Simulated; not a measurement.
# GeF2 monolayer (1T): optical mode 6 A2u to Bu against strain, fitted and tested on a withheld row

System: GeF2 monolayer (1T), 1 Ge and 2 F in the cell. From the study “GeF2 monolayer (1T): modes against uniaxial strain along a, the zigzag direction, with the width clamped”.

Method: DFT PBE, scalar-relativistic, plane waves, PAW; PAW set soft_1. Settings shared by all rows: cutoff 420 eV, 9×9×1 k-mesh. The width is clamped, so the contraction across the strain that a free sheet shows is left out. These are harmonic frequencies at zero temperature: anharmonic shifts, linewidths and thermal expansion are left out. The starting cell was built on a prototype and not taken from a measurement. Only the zone centre was solved, so an instability at another wavevector cannot show here. In a sheet the LO-TO splitting vanishes at the zone centre, so no such term is missing here.

Optical modes are counted from below at rest and tracked from member to member by their patterns, and modes that stay within 0.3 cm⁻¹ of each other stand once; imaginary frequencies occur in the series; the cell is clamped and the atoms are relaxed.

The table, with one value held back:

```csv
strain (%),optical mode 6 A2u to Bu (cm⁻¹)
-3,299.12
-2,293.94
-1,288.87
0,283.93
1,?
2,274.51
3,270.04
4,265.74
5,261.61
```

**Question.** What optical mode 6 A2u to Bu should the row at strain = 1 % hold? Fit a suitable law to the other rows.

**Law.** A mode that keeps its pattern shifts smoothly with strain, linearly at first; a cubic holds the slope and its change. In symbols, ω = c0 + c1 x + c2 x² + c3 x³, x in %, with optical mode 6 A2u to Bu in cm⁻¹.

**Fit.** Least squares on 8 rows gives c0 = 283.936, c1 = -4.8614, c2 = 0.071658 and c3 = 0.0015404.

```csv
strain (%),computed,fit,computed − fit
-3,299.12,299.124,-0.004
-2,293.94,293.933,0.007
-1,288.87,288.868,0.002
0,283.93,283.936,-0.006
2,274.51,274.512,-0.002
3,270.04,270.038,0.002
4,265.74,265.736,0.004
5,261.61,261.613,-0.003
```

At zero strain the mode shifts by -4.86 cm⁻¹, or -1.71 %, for each percent of strain.

**Prediction.** At strain = 1 % the law predicts 279.148 cm⁻¹. The computed value is 279.14 cm⁻¹, 0.008 below the prediction (under 0.1 % of it). The row lies between fitted rows, so this is an interpolation. The miss is 1.9 times the rms residual of the fit, 0.004.

Measured cost of this study's runs, whether or not they are used above (PBE, GeF2, 3 atoms, k-mesh 9×9×1, cutoff 420 eV), all on 4 threads of Arm Neoverse V1, shared host:

| run | runs | wall time |
| --- | --- | --- |
| cell relaxation | 3 | 3 to 13 s each |
| DFPT phonons | 9 | 28 to 43 s each |
| relaxation of atoms | 8 | 7 to 9.3 s each |

[Logs are printed without paths, hosts, clocks, repeated set-up lines and the standing remarks that a program may print on its own settings, such as how far it seeks lower states.]

[Hosts, paths, dates, database ids (printed as entryN), source tags and the programs' standing remarks are cut or masked in the printed files.]
